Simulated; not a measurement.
# Preparing Be3N2 (P6_3/mmc) as a host crystal, part 2 of 5

Before any defect goes in: Be3N2 (P6_3/mmc) at rest, and how it screens a charge.

Plane-wave PAW DFT, PBEsol; relaxation of the host's cell and atoms (the session's first sound run).

So far. Step 3 (Dielectric tensors of the host): The principal values of the electronic dielectric tensor are 4.54, 4.54 and 5.47. The principal values of the static dielectric tensor are 11.71, 11.71 and 32.82. The relaxed cell has a = 2.837, c = 9.710 Å (conventional setting).

## Step 4: Primitive cell on a dense mesh

A dense mesh gives the host's converged energy, against which the supercell's sampling is tested.

This step: plane-wave PAW DFT, PBEsol; single point of the host's primitive cell on a dense mesh.

dense/input.yaml reads:

```yaml
crystal:
  lattice:
    - [2.837294455, 0.0, 0.0]
    - [-1.4186472275, 2.457169076, 0.0]
    - [0.0, 0.0, 9.7100566441]
  atoms:
    - { symbol: Be, position: [0.3333333333, 0.6666666667, 0.0782469582] }
    - { symbol: Be, position: [0.6666666667, 0.3333333333, 0.5782469582] }
    - { symbol: Be, position: [0.6666666667, 0.3333333333, 0.9217530418] }
    - { symbol: Be, position: [0.3333333333, 0.6666666667, 0.4217530418] }
    - { symbol: Be, position: [0.0, 0.0, 0.25] }
    - { symbol: Be, position: [0.0, 0.0, 0.75] }
    - { symbol: "N", position: [0.0, 0.0, 0.0] }
    - { symbol: "N", position: [0.0, 0.0, 0.5] }
    - { symbol: "N", position: [0.3333333333, 0.6666666667, 0.25] }
    - { symbol: "N", position: [0.6666666667, 0.3333333333, 0.75] }
basis:
  ecutwfc: 420
  xc_grid: 2
hamiltonian:
  xc: pbesol
kpoints:
  mp_grid: { grid: [11, 11, 3] }
scf:
  occupations: { method: fermi_dirac, width: 0.01 }
  max_iter: 80
```

On the command line:

```console
> dft run input.yaml --threads 8 --pin off --max-ram 22609MiB --backend cpu --events-out ev --progress --plain --runs-dir out
```

Numbers of over 12 decimals in the logs are rounded to 6 here.

Output:

```text
[...]
Crystal: 10 atoms, lattice volume = 67.696 Å³
Basis set: ecut = 420 eV, 1329 PW (Γ), exchange–correlation on 40×40×144 points (8 copies of the dense FFT grid, shifted against one another)
Bands: 26, of which v1, the nominal top of the filled ones, is band 16 counted from 1 (15 counted from 0)
Symmetry: 24 space group operations
[...]
k-points: 32 of 363
[...]
SCF iter   1: F=—  HF=-2067.238146 eV  |F-HF|=—  |Δ(HF+E_count)|=         —  Δρ=8.81e-3  dr2=5.13e-2  ethr=1.77e-3  ⟨swp⟩=6.6  Hψ=4543  notcnv=0  defer=5
[...]
SCF iter   6: F=-2067.220742 eV  HF=-2067.220742 eV  |F-HF|=2.73e-10  |Δ(HF+E_count)|=   7.57e-9  Δρ=1.01e-6  dr2=4.86e-10  ethr=1.51e-10  ⟨swp⟩=1.0  Hψ=2164  notcnv=0
SCF 1 converged in 6 iterations: F = -2067.220742 eV  dr2 = 4.86e-10
[...]
SCF converged after 6 iterations
Free energy (F): -2067.220742 eV
[...]
Internal energy: -2067.220742 eV  (E = F + TS)
E sigma→0 (E₀):  -2067.220742 eV
Fermi energy:    9.627838 eV
[...]
```

Wall time 0.55 s (8 threads of Arm Neoverse V2, shared host); peak memory 0.4 GiB.

## Step 5: Self-consistent run

This step: plane-wave PAW DFT, PBEsol; single point of the defect-free supercell, a test of its k-points.

System of this step: Be3N2 (P6_3/mmc). The cell holds 120 atoms: 72 Be and 48 N. Its edges and angles: a = 9.829 Å, b = 9.829 Å, c = 9.710 Å, α = 90.0°, β = 90.0°, γ = 120.0°.

pristine.sampling/input.yaml reads:

```yaml
crystal:
  lattice:
    - [8.5118833649, 4.9143381521, 0.0]
    - [-8.5118833649, 4.9143381521, 0.0]
    - [0.0, 0.0, 9.7100566441]
  atoms:
    - { symbol: Be, position: [0.0, 0.3333333334, 0.0782469582] }
    - { symbol: Be, position: [0.1666666666, 0.1666666666, 0.0782469582] }
    - { symbol: Be, position: [0.3333333334, 0.0, 0.0782469582] }
    - { symbol: Be, position: [0.0, 0.1666666666, 0.5782469582] }
    - { symbol: Be, position: [0.1666666666, 0.0, 0.5782469582] }
    - { symbol: Be, position: [0.3333333334, 0.3333333334, 0.5782469582] }
    - { symbol: Be, position: [0.0, 0.1666666666, 0.9217530418] }
    - { symbol: Be, position: [0.1666666666, 0.0, 0.9217530418] }
    - { symbol: Be, position: [0.3333333334, 0.3333333334, 0.9217530418] }
    - { symbol: Be, position: [0.0, 0.3333333334, 0.4217530418] }
    - { symbol: Be, position: [0.1666666666, 0.1666666666, 0.4217530418] }
    - { symbol: Be, position: [0.3333333334, 0.0, 0.4217530418] }
    - { symbol: Be, position: [0.0, 0.0, 0.25] }
    - { symbol: Be, position: [0.1666666666, 0.3333333334, 0.25] }
    - { symbol: Be, position: [0.3333333334, 0.1666666666, 0.25] }
    - { symbol: Be, position: [0.0, 0.0, 0.75] }
    - { symbol: Be, position: [0.1666666666, 0.3333333334, 0.75] }
    - { symbol: Be, position: [0.3333333334, 0.1666666666, 0.75] }
    - { symbol: "N", position: [0.0, 0.0, 0.0] }
    - { symbol: "N", position: [0.1666666666, 0.3333333334, 0.0] }
    - { symbol: "N", position: [0.3333333334, 0.1666666666, 0.0] }
    - { symbol: "N", position: [0.0, 0.0, 0.5] }
    - { symbol: "N", position: [0.1666666666, 0.3333333334, 0.5] }
    - { symbol: "N", position: [0.3333333334, 0.1666666666, 0.5] }
    - { symbol: "N", position: [0.0, 0.3333333334, 0.25] }
    - { symbol: "N", position: [0.1666666666, 0.1666666666, 0.25] }
    - { symbol: "N", position: [0.3333333334, 0.0, 0.25] }
    - { symbol: "N", position: [0.0, 0.1666666666, 0.75] }
    - { symbol: "N", position: [0.1666666666, 0.0, 0.75] }
    - { symbol: "N", position: [0.3333333334, 0.3333333334, 0.75] }
    - { symbol: Be, position: [0.0, 0.8333333333, 0.0782469582] }
    - { symbol: Be, position: [0.1666666666, 0.6666666666, 0.0782469582] }
    - { symbol: Be, position: [0.3333333334, 0.5, 0.0782469582] }
    - { symbol: Be, position: [0.0, 0.6666666666, 0.5782469582] }
    - { symbol: Be, position: [0.1666666666, 0.5, 0.5782469582] }
    - { symbol: Be, position: [0.3333333334, 0.8333333333, 0.5782469582] }
    - { symbol: Be, position: [0.0, 0.6666666666, 0.9217530418] }
    - { symbol: Be, position: [0.1666666666, 0.5, 0.9217530418] }
    - { symbol: Be, position: [0.3333333334, 0.8333333333, 0.9217530418] }
    - { symbol: Be, position: [0.0, 0.8333333333, 0.4217530418] }
    - { symbol: Be, position: [0.1666666666, 0.6666666666, 0.4217530418] }
    - { symbol: Be, position: [0.3333333334, 0.5, 0.4217530418] }
    - { symbol: Be, position: [0.0, 0.5, 0.25] }
    - { symbol: Be, position: [0.1666666666, 0.8333333333, 0.25] }
    - { symbol: Be, position: [0.3333333334, 0.6666666666, 0.25] }
    - { symbol: Be, position: [0.0, 0.5, 0.75] }
    - { symbol: Be, position: [0.1666666666, 0.8333333333, 0.75] }
    - { symbol: Be, position: [0.3333333334, 0.6666666666, 0.75] }
    - { symbol: "N", position: [0.0, 0.5, 0.0] }
    - { symbol: "N", position: [0.1666666666, 0.8333333333, 0.0] }
    - { symbol: "N", position: [0.3333333334, 0.6666666666, 0.0] }
    - { symbol: "N", position: [0.0, 0.5, 0.5] }
    - { symbol: "N", position: [0.1666666666, 0.8333333333, 0.5] }
    - { symbol: "N", position: [0.3333333334, 0.6666666666, 0.5] }
    - { symbol: "N", position: [0.0, 0.8333333333, 0.25] }
    - { symbol: "N", position: [0.1666666666, 0.6666666666, 0.25] }
    - { symbol: "N", position: [0.3333333334, 0.5, 0.25] }
    - { symbol: "N", position: [0.0, 0.6666666666, 0.75] }
    - { symbol: "N", position: [0.1666666666, 0.5, 0.75] }
    - { symbol: "N", position: [0.3333333334, 0.8333333333, 0.75] }
    - { symbol: Be, position: [0.5, 0.3333333334, 0.0782469582] }
    - { symbol: Be, position: [0.6666666666, 0.1666666666, 0.0782469582] }
    - { symbol: Be, position: [0.8333333333, 0.0, 0.0782469582] }
    - { symbol: Be, position: [0.5, 0.1666666666, 0.5782469582] }
    - { symbol: Be, position: [0.6666666666, 0.0, 0.5782469582] }
    - { symbol: Be, position: [0.8333333333, 0.3333333334, 0.5782469582] }
    - { symbol: Be, position: [0.5, 0.1666666666, 0.9217530418] }
    - { symbol: Be, position: [0.6666666666, 0.0, 0.9217530418] }
    - { symbol: Be, position: [0.8333333333, 0.3333333334, 0.9217530418] }
    - { symbol: Be, position: [0.5, 0.3333333334, 0.4217530418] }
    - { symbol: Be, position: [0.6666666666, 0.1666666666, 0.4217530418] }
    - { symbol: Be, position: [0.8333333333, 0.0, 0.4217530418] }
    - { symbol: Be, position: [0.5, 0.0, 0.25] }
    - { symbol: Be, position: [0.6666666666, 0.3333333334, 0.25] }
    - { symbol: Be, position: [0.8333333333, 0.1666666666, 0.25] }
    - { symbol: Be, position: [0.5, 0.0, 0.75] }
    - { symbol: Be, position: [0.6666666666, 0.3333333334, 0.75] }
    - { symbol: Be, position: [0.8333333333, 0.1666666666, 0.75] }
    - { symbol: "N", position: [0.5, 0.0, 0.0] }
    - { symbol: "N", position: [0.6666666666, 0.3333333334, 0.0] }
    - { symbol: "N", position: [0.8333333333, 0.1666666666, 0.0] }
    - { symbol: "N", position: [0.5, 0.0, 0.5] }
    - { symbol: "N", position: [0.6666666666, 0.3333333334, 0.5] }
    - { symbol: "N", position: [0.8333333333, 0.1666666666, 0.5] }
    - { symbol: "N", position: [0.5, 0.3333333334, 0.25] }
    - { symbol: "N", position: [0.6666666666, 0.1666666666, 0.25] }
    - { symbol: "N", position: [0.8333333333, 0.0, 0.25] }
    - { symbol: "N", position: [0.5, 0.1666666666, 0.75] }
    - { symbol: "N", position: [0.6666666666, 0.0, 0.75] }
    - { symbol: "N", position: [0.8333333333, 0.3333333334, 0.75] }
    - { symbol: Be, position: [0.5, 0.8333333333, 0.0782469582] }
    - { symbol: Be, position: [0.6666666666, 0.6666666666, 0.0782469582] }
    - { symbol: Be, position: [0.8333333333, 0.5, 0.0782469582] }
    - { symbol: Be, position: [0.5, 0.6666666666, 0.5782469582] }
    - { symbol: Be, position: [0.6666666666, 0.5, 0.5782469582] }
    - { symbol: Be, position: [0.8333333333, 0.8333333333, 0.5782469582] }
    - { symbol: Be, position: [0.5, 0.6666666666, 0.9217530418] }
    - { symbol: Be, position: [0.6666666666, 0.5, 0.9217530418] }
    - { symbol: Be, position: [0.8333333333, 0.8333333333, 0.9217530418] }
    - { symbol: Be, position: [0.5, 0.8333333333, 0.4217530418] }
    - { symbol: Be, position: [0.6666666666, 0.6666666666, 0.4217530418] }
    - { symbol: Be, position: [0.8333333333, 0.5, 0.4217530418] }
    - { symbol: Be, position: [0.5, 0.5, 0.25] }
    - { symbol: Be, position: [0.6666666666, 0.8333333333, 0.25] }
    - { symbol: Be, position: [0.8333333333, 0.6666666666, 0.25] }
    - { symbol: Be, position: [0.5, 0.5, 0.75] }
    - { symbol: Be, position: [0.6666666666, 0.8333333333, 0.75] }
    - { symbol: Be, position: [0.8333333333, 0.6666666666, 0.75] }
    - { symbol: "N", position: [0.5, 0.5, 0.0] }
    - { symbol: "N", position: [0.6666666666, 0.8333333333, 0.0] }
    - { symbol: "N", position: [0.8333333333, 0.6666666666, 0.0] }
    - { symbol: "N", position: [0.5, 0.5, 0.5] }
    - { symbol: "N", position: [0.6666666666, 0.8333333333, 0.5] }
    - { symbol: "N", position: [0.8333333333, 0.6666666666, 0.5] }
    - { symbol: "N", position: [0.5, 0.8333333333, 0.25] }
    - { symbol: "N", position: [0.6666666666, 0.6666666666, 0.25] }
    - { symbol: "N", position: [0.8333333333, 0.5, 0.25] }
    - { symbol: "N", position: [0.5, 0.6666666666, 0.75] }
    - { symbol: "N", position: [0.6666666666, 0.5, 0.75] }
    - { symbol: "N", position: [0.8333333333, 0.8333333333, 0.75] }
basis:
  ecutwfc: 420
  xc_grid: 2
hamiltonian:
  xc: pbesol
kpoints:
  mp_grid: { grid: [1, 1, 1], shift: [0.25, 0.25, 0.25] }
scf:
  occupations: { method: fermi_dirac, width: 0.01 }
  max_iter: 80
```

Output:

```text
[...]
Crystal: 120 atoms, lattice volume = 812.349 Å³
Basis set: ecut = 420 eV, 15933 PW (Γ), exchange–correlation on 144×144×144 points (8 copies of the dense FFT grid, shifted against one another)
Bands: 312, of which v1, the nominal top of the filled ones, is band 192 counted from 1 (191 counted from 0)
Symmetry: 48 space group operations
k-points: 1
[...]
SCF iter   1: F=—  HF=-24806.914470 eV  |F-HF|=—  |Δ(HF+E_count)|=         —  Δρ=8.95e-3  dr2=6.31e-1  ethr=1.77e-3  ⟨swp⟩=9.0  Hψ=1611  notcnv=0  defer=92
[...]
SCF iter   6: F=-24806.726756 eV  HF=-24806.726756 eV  |F-HF|=8.53e-8  |Δ(HF+E_count)|=   9.72e-7  Δρ=3.82e-6  dr2=1.35e-7  ethr=2.12e-10  ⟨swp⟩=3.0  Hψ=478  notcnv=0
SCF 1 converged in 6 iterations: F = -24806.726756 eV  dr2 = 1.35e-7
[...]
SCF converged after 6 iterations
Free energy (F): -24806.726756 eV
[...]
Internal energy: -24806.726756 eV  (E = F + TS)
E sigma→0 (E₀):  -24806.726756 eV
Fermi energy:    9.968185 eV
[...]
```

It took 2.7 s on 8 threads; peak memory 1.7 GiB; 18 s of CPU time.

Numbers from this step:

```
energy over dense mesh : -6.49e-4 eV/atom
```

(Continued in part 3 of 5.)

[Logs are printed without paths, hosts, clocks, repeated set-up lines and the standing remarks that a program may print on its own settings, such as how far it seeks lower states.]

[Hosts, paths, dates, database ids (printed as entryN), source tags and the programs' standing remarks are cut or masked in the printed files.]

[Runs of the host that timed out are not shown.]

[For some hosts the program warned that the k-mesh of the response run may be too coarse for force constants and the static dielectric constant; such warnings are not always shown.]
